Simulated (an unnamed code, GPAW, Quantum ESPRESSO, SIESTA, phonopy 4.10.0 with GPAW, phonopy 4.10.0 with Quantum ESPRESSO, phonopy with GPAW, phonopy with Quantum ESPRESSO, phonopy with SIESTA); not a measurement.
## RbVS3 (Pm-3m): frozen phonons in the unit cell

Is this structure of RbVS3 (Pm-3m) stable at the zone centre, and do the programs agree?

Method: DFT LDA, plane waves, GBRV ultrasoft pseudopotentials (first level), in Quantum ESPRESSO 7.5.

Report form: the programs' logs are mostly left out.

The structure was built from a prototype and need not be the compound's stable phase.

**1. The structure**

The structure is cubic, space group Pm-3m (No. 221). The conventional cell has a = 4.665 Å, b = 4.665 Å, c = 4.665 Å, α = 90.00°, β = 90.00°, γ = 90.00°. Nearest to Rb lie 12 S at 3.30 Å. Nearest to V lie 6 S at 2.33 Å. S has 2 V at 2.33 Å and 4 Rb at 3.30 Å nearest. Farther neighbours and most contacts between anions are not listed.

**2. A first look**

A cheap run with smearing and empty bands tells whether the crystal has a gap, which sets the smearing width and the k meshes later on.

This step: DFT LDA, scalar-relativistic, plane waves, PAW; PAW set soft_1 (unnamed code).

input.yaml reads:

```yaml
crystal:
  lattice:
    - [4.6648, 0.0, 0.0]
    - [0.0, 4.6648, 0.0]
    - [0.0, 0.0, 4.6648]
  atoms:
    - { symbol: Rb, position: [0.0, 0.0, 0.0] }
    - { symbol: V, position: [0.5, 0.5, 0.5] }
    - { symbol: S, position: [0.5, 0.5, 0.0] }
    - { symbol: S, position: [0.5, 0.0, 0.5] }
    - { symbol: S, position: [0.0, 0.5, 0.5] }
kpoints:
  mp_grid: { grid: [4, 4, 4] }
hamiltonian:
  xc: lda
  pseudopotentials: { kind: paw, paw: { folder: soft_1 }, xc_functional: pbe }
scf:
  occupations: { method: gaussian, width: 0.1 }
output:
  forces: true
  stress: true
  eigenvalues: true
```

Started as:

```sh
> dft run input.yaml --threads 2 --pin off --max-ram 5120MiB --backend cpu --events-out ev --progress --plain --runs-dir out
```

Elapsed: 1.4 s, on 2 threads of Arm Neoverse V1, shared host; peak memory 0.33 GiB.

Numbers from this step:

| Quantity | Value |
| --- | --- |
| pressure | -3.739 GPa |
| volume per atom | 20.30 Å³ |
| gap on the k-mesh | 0 eV |

No gap opens on this mesh, so smearing is kept; the start stands at -3.7 GPa.

**3. The level's own cell, Quantum ESPRESSO LDA**

A level has its own equilibrium cell, which is sought here; levels that aren't relaxed below take the first one's cell. Plane waves with GBRV ultrasoft potentials: the basis doesn't move with the atoms and converges with the cutoff.

This step: DFT LDA, plane waves, GBRV ultrasoft pseudopotentials (Quantum ESPRESSO 7.5).

relax.py reads:

```python
import os
import numpy as np
from ase.io import read, write
from ase.calculators.espresso import Espresso, EspressoProfile
from ase.constraints import FixSymmetry
from ase.optimize import BFGS
from ase.filters import FrechetCellFilter

def calculator(label):
    return Espresso(profile=EspressoProfile(command='mpirun -n 2 pw.x -nk 2', pseudo_dir=os.path.abspath('pseudo')), directory=label,
                    pseudopotentials={'Rb': 'Rb.upf', 'V': 'V.upf', 'S': 'S.upf'}, kpts=(8, 8, 8),
                    input_data=dict(ecutwfc=54.0, ecutrho=324.0, occupations='smearing', smearing='fd', degauss=0.00735, conv_thr=1e-10,
                                    mixing_beta=0.7, electron_maxstep=200, tprnfor=True, tstress=True))

atoms = read('POSCAR')
atoms.set_constraint(FixSymmetry(atoms, symprec=1e-3))
atoms.calc = calculator('relax')
opt = BFGS(FrechetCellFilter(atoms), trajectory='relax.traj')
if not opt.run(fmax=0.002, steps=80):
    raise RuntimeError('relaxation not converged')
print('cell', atoms.cell.cellpar().round(4), 'volume per atom', round(atoms.get_volume() / len(atoms), 4))
```

POSCAR reads:

```
Rb V  S 
 1.0000000000000000
     4.6647999999999996    0.0000000000000000    0.0000000000000000
     0.0000000000000000    4.6647999999999996    0.0000000000000000
     0.0000000000000000    0.0000000000000000    4.6647999999999996
 Rb  V   S  
   1   1   3
Direct
  0.0000000000000000  0.0000000000000000  0.0000000000000000
  0.5000000000000000  0.5000000000000000  0.5000000000000000
  0.5000000000000000  0.5000000000000000  0.0000000000000000
  0.5000000000000000  0.0000000000000000  0.5000000000000000
  0.0000000000000000  0.5000000000000000  0.5000000000000000
```

Started as:

```sh
> python relax.py
```

Relaxation path:

```
step  energy less that of the first step (eV)  volume (Å³)
   1                                   0.0000       101.51
   2                                  -0.0079       101.13
   3                                  -0.0495        96.87
   4                                  -0.0496        97.09
```

```
conventional cell, symmetrised  before  after  change
                         a (Å)   4.665  4.596  -1.5 %
                         b (Å)   4.665  4.596  -1.5 %
                         c (Å)   4.665  4.596  -1.5 %
              volume (Å³/atom)   20.30  19.42  -4.4 %
```

The relaxed structure:

```
Rb V S
1.0
     4.59605    0.00000    0.00000
     0.00000    4.59605    0.00000
     0.00000    0.00000    4.59605
Rb V S
1 1 3
Direct
  0.00000 0.00000 0.00000
  0.50000 0.50000 0.50000
  0.50000 0.50000 0.00000
  0.50000 0.00000 0.50000
  0.00000 0.50000 0.50000
```

Numbers from this step:

- volume per atom: 19.42 Å³

The cutoff is raised for this step, since the stress converges more slowly than the forces and a low one would shrink the cell.

**4. Forces on displaced atoms, Quantum ESPRESSO LDA (own cell)**

At the zone centre all cells move alike, so single atoms of the unit cell are moved, by 0.02 Å along the few directions that symmetry leaves unlike.

forces.py reads:

```python
import os
import numpy as np
from ase.io import read, write
from ase.calculators.espresso import Espresso, EspressoProfile
from glob import glob

def calculator(label):
    return Espresso(profile=EspressoProfile(command='mpirun -n 2 pw.x -nk 2', pseudo_dir=os.path.abspath('pseudo')), directory=label,
                    pseudopotentials={'Rb': 'Rb.upf', 'V': 'V.upf', 'S': 'S.upf'}, kpts=(8, 8, 8),
                    input_data=dict(ecutwfc=40.0, ecutrho=240.0, occupations='smearing', smearing='fd', degauss=0.00735, conv_thr=1e-10,
                                    mixing_beta=0.7, electron_maxstep=200, tprnfor=True, tstress=False))

forces = []
for name in sorted(glob('POSCAR-*')):
    atoms = read(name, format='vasp')
    atoms.calc = calculator(name.replace('POSCAR', 'disp'))
    forces.append(atoms.get_forces())
    print(name, 'energy', round(atoms.get_potential_energy(), 6), 'eV  largest force', round(float(abs(forces[-1]).max()), 5), 'eV/A', flush=True)
np.save('forces.npy', np.array(forces))
```

POSCAR reads:

```
Rb V  S 
 1.0000000000000000
     4.5960508999999998    0.0000000000000000    0.0000000000000000
     0.0000000000000000    4.5960508999999998    0.0000000000000000
     0.0000000000000000    0.0000000000000000    4.5960508999999998
 Rb  V   S  
   1   1   3
Direct
  0.0000000000000000  0.0000000000000000  0.0000000000000000
  0.4999999999999999  0.4999999999999999  0.4999999999999999
  0.4999999999999999  0.4999999999999999  0.0000000000000000
  0.4999999999999999  0.0000000000000000  0.4999999999999999
  0.0000000000000000  0.4999999999999999  0.4999999999999999
```

displace.py reads:

```python
import phonopy
from phonopy.interface.calculator import read_crystal_structure, write_supercells_with_displacements

cell, info = read_crystal_structure('POSCAR', interface_mode='vasp')
ph = phonopy.Phonopy(cell, supercell_matrix=[1, 1, 1], primitive_matrix='P')
ph.generate_displacements(distance=0.02)
write_supercells_with_displacements('vasp', ph.supercell, ph.supercells_with_displacements)
ph.save('phonopy_disp.yaml')
print(len(ph.supercells_with_displacements), 'displaced supercells of', len(ph.supercell), 'atoms')
```

Started as:

```sh
> python displace.py
> python forces.py
```

The largest force components lie between 0.052 and 0.13 eV/Å. The forces are taken at 40 Ry, well under the cutoff of the relaxation, so they carry a larger basis error.

**5. From forces to phonons, Quantum ESPRESSO LDA (own cell)**

Forces over shifts give the constants, symmetry fills in the rest, and the drift of the forces is removed so that the acoustic modes vanish at Γ.

phonons.py reads:

```python
import numpy as np
import phonopy

ph = phonopy.load('phonopy_disp.yaml', produce_fc=False, is_nac=False)
f = np.load('forces.npy')
ph.forces = f - f.mean(axis=1, keepdims=True)
ph.produce_force_constants()
ph.symmetrize_force_constants()
ph.run_qpoints([[0, 0, 0]])
print('THz', np.round(ph.qpoints.frequencies[0], 3))
ph.set_irreps([0, 0, 0], degeneracy_tolerance=0.05)
ph.show_irreps()
```

Started as:

```sh
> python phonons.py
```

Worked out from the results:

| Property | Result |
| --- | --- |
| highest optical zone-centre mode (no LO-TO term) | 323.0 cm⁻¹ |
| lowest optical zone-centre mode | -41.7 cm⁻¹ |

No LO-TO term; unit eigenvectors of the mass-weighted matrix. Modes at Γ, with each element's share of the kinetic energy (negative means imaginary):

```
mode  frequency (cm⁻¹)  symmetry  Rb %  V %  S %
   1             -41.7       T1u     7   74   19
   2             -41.7       T1u     7   74   19
   3             -41.7       T1u     7   74   19
   4               0.0       T1u    37   22   41
   5               0.0       T1u    37   22   41
   6               0.0       T1u    37   22   41
   7             132.5       T1u    56    0   44
   8             132.5       T1u    56    0   44
   9             132.5       T1u    56    0   44
  10             151.4       T2u     0    0  100
  11             151.4       T2u     0    0  100
  12             151.4       T2u     0    0  100
  13             323.0       T1u     0    4   96
  14             323.0       T1u     0    4   96
  15             323.0       T1u     0    4   96
```

Displacements in mode 2 (-41.7 cm⁻¹), the largest set to 1:
```
Rb1  0.00 -0.24 -0.02
V2   0.02  1.00  0.07
S3  -0.01 -0.45  0.00
S4  -0.01 -0.04 -0.03
S5   0.00 -0.45 -0.03
```

Displacements in mode 8 (132.5 cm⁻¹), the largest set to 1:
```
Rb1 -0.12  1.00 -0.20
V2   0.01 -0.10  0.02
S3   0.11 -0.86  0.16
S4   0.11 -0.79  0.17
S5   0.10 -0.86  0.17
```

The lowest optical mode at Γ is imaginary, 42i cm⁻¹.

**6. The level's own cell, GPAW LDA**

A level has its own equilibrium cell, which is sought here; levels that aren't relaxed below take the first one's cell. Plane waves don't move with the atoms and converge with the cutoff; the PAW setups add fixed atomic parts.

This step: DFT LDA, scalar-relativistic, plane waves, GPAW PAW setups (GPAW 26.7.0).

relax.py reads:

```python
import os
import numpy as np
from ase.io import read, write
from gpaw import GPAW, PW, FermiDirac
from ase.constraints import FixSymmetry
from ase.optimize import BFGS
from ase.filters import FrechetCellFilter

def calculator(label):
    return GPAW(mode=PW(650), xc='LDA', kpts={'size': (8, 8, 8), 'gamma': True}, occupations=FermiDirac(0.1),
                convergence={'forces': 1e-4, 'density': 1e-7}, maxiter=200, txt=label + '.txt')

atoms = read('POSCAR')
atoms.set_constraint(FixSymmetry(atoms, symprec=1e-3))
atoms.calc = calculator('relax')
opt = BFGS(FrechetCellFilter(atoms), trajectory='relax.traj')
if not opt.run(fmax=0.002, steps=80):
    raise RuntimeError('relaxation not converged')
print('cell', atoms.cell.cellpar().round(4), 'volume per atom', round(atoms.get_volume() / len(atoms), 4))
```

POSCAR is that of step 4.

Started as:

```sh
> mpirun -n 2 gpaw python relax.py
```

Little changed from the start: no atom moved by 0.005 Å and no cell edge by 0.1 %.

Worked out from the results:

```
volume per atom : 19.47 Å³
```

Its volume is 0.3 % above that of the first level. The cutoff is raised for this step, since the stress converges more slowly than the forces and a low one would shrink the cell.

**7. Forces on displaced atoms, GPAW LDA (own cell)**

forces.py reads:

```python
import os
import numpy as np
from ase.io import read, write
from gpaw import GPAW, PW, FermiDirac
from glob import glob
from ase.parallel import parprint, world

def calculator(label):
    return GPAW(mode=PW(500), xc='LDA', kpts={'size': (8, 8, 8), 'gamma': True}, occupations=FermiDirac(0.1),
                convergence={'forces': 1e-4, 'density': 1e-7}, maxiter=200, txt=label + '.txt')

forces = []
for name in sorted(glob('POSCAR-*')):
    atoms = read(name, format='vasp')
    atoms.calc = calculator(name.replace('POSCAR', 'disp'))
    forces.append(atoms.get_forces())
    parprint(name, 'energy', round(atoms.get_potential_energy(), 6), 'eV  largest force', round(float(abs(forces[-1]).max()), 5), 'eV/A', flush=True)
if world.rank == 0:
    np.save('forces.npy', np.array(forces))
```

POSCAR reads:

```
Rb V  S 
 1.0000000000000000
     4.6003495999999977    0.0000000000000000    0.0000000000000000
     0.0000000000000000    4.6003495999999977    0.0000000000000000
     0.0000000000000000    0.0000000000000000    4.6003495999999977
 Rb  V   S  
   1   1   3
Direct
  0.0000000000000000  0.0000000000000000  0.0000000000000000
  0.5000000000000000  0.5000000000000000  0.5000000000000000
  0.5000000000000000  0.5000000000000000  0.0000000000000000
  0.5000000000000000  0.0000000000000000  0.5000000000000000
  0.0000000000000000  0.5000000000000000  0.5000000000000000
```

displace.py is that of step 4.

Started as:

```sh
> python displace.py
> mpirun -n 2 gpaw python forces.py
```

Worked out from the results:

```
net force left over, by displaced cell : 0, 2.00e-5, 1.00e-5 eV/Å
```

The largest force components lie between 0.045 and 0.13 eV/Å.

**8. Force constants by phonopy, GPAW LDA (own cell)**

phonons.py is that of step 5.

Started as:

```sh
> python phonons.py
```

Numbers from this step:

| Item | Value |
| --- | --- |
| highest optical zone-centre mode (no LO-TO term) | 318.1 cm⁻¹ |
| lowest optical zone-centre mode | -59.11 cm⁻¹ |

No LO-TO term; unit eigenvectors of the mass-weighted matrix. The modes at Γ (shares of kinetic energy by element, %) (negative means imaginary):

```
mode  frequency (cm⁻¹)  symmetry  Rb %  V %  S %
   1             -59.1       T1u     6   74   20
   2             -59.1       T1u     6   74   20
   3             -59.1       T1u     6   74   20
   4               0.0       T1u    37   22   41
   5               0.0       T1u    37   22   41
   6               0.0       T1u    37   22   41
   7             131.9       T1u    57    1   42
   8             131.9       T1u    57    1   42
   9             131.9       T1u    57    1   42
  10             151.7       T2u     0    0  100
  11             151.7       T2u     0    0  100
  12             151.7       T2u     0    0  100
  13             318.1       T1u     0    3   96
  14             318.1       T1u     0    3   96
  15             318.1       T1u     0    3   96
```

Displacements in mode 1 (-59.1 cm⁻¹), the largest set to 1:
```
Rb1  0.00 -0.22  0.03
V2   0.02  1.00 -0.12
S3  -0.01 -0.46  0.01
S4  -0.01 -0.08  0.06
S5   0.00 -0.46  0.06
```

Displacements in mode 13 (318.1 cm⁻¹), the largest set to 1:
```
Rb1  0.00  0.03  0.01
V2   0.00 -0.17 -0.03
S3   0.00 -0.41  0.15
S4   0.00  1.00 -0.06
S5   0.00 -0.41 -0.06
```

The highest optical mode goes from 323 cm⁻¹ in the first level to 318 cm⁻¹, in a cell 0.3 % larger, which alone would push it that way.

**9. Side by side: Quantum ESPRESSO LDA GBRV ultrasoft 40 (own cell) and GPAW LDA 500 (own cell)**

Both runs label their modes, so like is set beside like.

Numbers from this step:

- root-mean-square difference: 9.05 cm⁻¹
- largest difference: 17.41 cm⁻¹

Optical modes, paired by symmetry label. Frequencies side by side, by row:

```
q (reciprocal lattice)  mode  Quantum ESPRESSO LDA GBRV ultrasoft 40 (own cell) (cm⁻¹)  GPAW LDA 500 (own cell) (cm⁻¹)
                 0 0 0     1                                                     -41.7                          -59.11
                 0 0 0     2                                                     -41.7                          -59.11
                 0 0 0     3                                                     -41.7                          -59.11
                 0 0 0     7                                                     132.5                           131.9
                 0 0 0     8                                                     132.5                           131.9
                 0 0 0     9                                                     132.5                           131.9
                 0 0 0    10                                                     151.4                           151.7
                 0 0 0    11                                                     151.4                           151.7
                 0 0 0    12                                                     151.4                           151.7
                 0 0 0    13                                                       323                           318.1
                 0 0 0    14                                                       323                           318.1
                 0 0 0    15                                                       323                           318.1
```

The largest difference on the solved modes is 17.4 cm⁻¹, 5.4 % of the first level's highest frequency, on a mode that goes from 42i to 59i cm⁻¹.

**10. The level's own cell, SIESTA LDA DZP**

A level has its own equilibrium cell, which is sought here; levels that aren't relaxed below take the first one's cell. Strictly confined atomic orbitals (DZP) keep the basis small; forces then carry an error of the basis and a ripple from the real-space grid.

This step: DFT LDA, numerical atomic orbitals (DZP), PseudoDojo norm-conserving pseudopotentials converted to PSML (SIESTA 5.4.2).

relax.py reads:

```python
import os
import numpy as np
from ase.io import read, write
from ase.units import Rydberg
from ase.calculators.siesta import Siesta
from ase.calculators.siesta.parameters import Species
from ase.constraints import FixSymmetry
from ase.optimize import BFGS
from ase.filters import FrechetCellFilter

def calculator(label):
    return Siesta(label='siesta', directory=label, command='mpirun -n 2 siesta < PREFIX.fdf > PREFIX.out', xc='PW92', basis_set='DZP',
                  energy_shift=0.005 * Rydberg, mesh_cutoff=800 * Rydberg, spin='non-polarized', pseudo_path=os.path.abspath('pseudo'), symlink_pseudos=True,
                  species=[Species(symbol=e, basis_set='DZP', pseudopotential=e + '.psml') for e in ['Rb', 'V', 'S']],
                  fdf_arguments={'kgrid.MonkhorstPack': ['8 0 0 0.0', '0 8 0 0.0', '0 0 8 0.0'], 'SCF.DM.Tolerance': 1e-6, 'MaxSCFIterations': 200, 'SCF.MustConverge': True,
                                 'ElectronicTemperature': '0.1 eV', 'SCF.Mixer.Weight': 0.2, 'SCF.Mixer.History': 8, 'Diag.ParallelOverK': True,
                                 'Grid.CellSampling': ['0.5 0.5 0.0', '0.5 0.0 0.5', '0.0 0.5 0.5']})

atoms = read('POSCAR')
atoms.set_constraint(FixSymmetry(atoms, symprec=1e-3))
atoms.calc = calculator('relax')
opt = BFGS(FrechetCellFilter(atoms), trajectory='relax.traj')
if not opt.run(fmax=0.002, steps=80):
    raise RuntimeError('relaxation not converged')
print('cell', atoms.cell.cellpar().round(4), 'volume per atom', round(atoms.get_volume() / len(atoms), 4))
```

POSCAR reads:

```
Rb V  S 
 1.0000000000000000
     4.5960508999999998    0.0000000000000000    0.0000000000000000
     0.0000000000000000    4.5960508999999998    0.0000000000000000
     0.0000000000000000    0.0000000000000000    4.5960508999999998
 Rb  V   S  
   1   1   3
Direct
  0.0000000000000000  0.0000000000000000  0.0000000000000000
  0.4999999999999999  0.4999999999999999  0.4999999999999999
  0.4999999999999999  0.4999999999999999  0.0000000000000000
  0.4999999999999999  0.0000000000000000  0.4999999999999999
  0.0000000000000000  0.4999999999999999  0.4999999999999999
```

Started as:

```sh
> python relax.py
```

The steps of the relaxation:

```
step  energy less that of the first step (eV)  volume (Å³)
   1                                   0.0000        97.09
   2                                  -0.0010        97.22
   3                                  -0.0056        98.45
   4                                  -0.0056        98.49
```

```
conventional cell, symmetrised  before  after  change
                         a (Å)   4.596  4.618  +0.5 %
                         b (Å)   4.596  4.618  +0.5 %
                         c (Å)   4.596  4.618  +0.5 %
              volume (Å³/atom)   19.42  19.70  +1.4 %
```

The relaxed structure:

```
CELL_PARAMETERS angstrom
4.61815 0.00000 0.00000
0.00000 4.61815 0.00000
0.00000 0.00000 4.61815
ATOMIC_POSITIONS crystal
Rb 0.00000 0.00000 0.00000
V 0.50000 0.50000 0.50000
S 0.50000 0.50000 0.00000
S 0.50000 0.00000 0.50000
S 0.00000 0.50000 0.50000
```

Worked out from the results:

```
volume per atom : 19.70 Å³
```

Its volume is 1.4 % above that of the first level.

(Part 1 of 2 ends here.)

[Host names and launcher messages were left out of these logs when they were recorded.]

[Logs are printed without paths, hosts, clocks, repeated set-up lines and the standing remarks that a program may print on its own settings, such as how far it seeks lower states.]

[Hosts, paths, dates, database ids (printed as entryN), source tags and the programs' standing remarks are cut or masked in the printed files.]
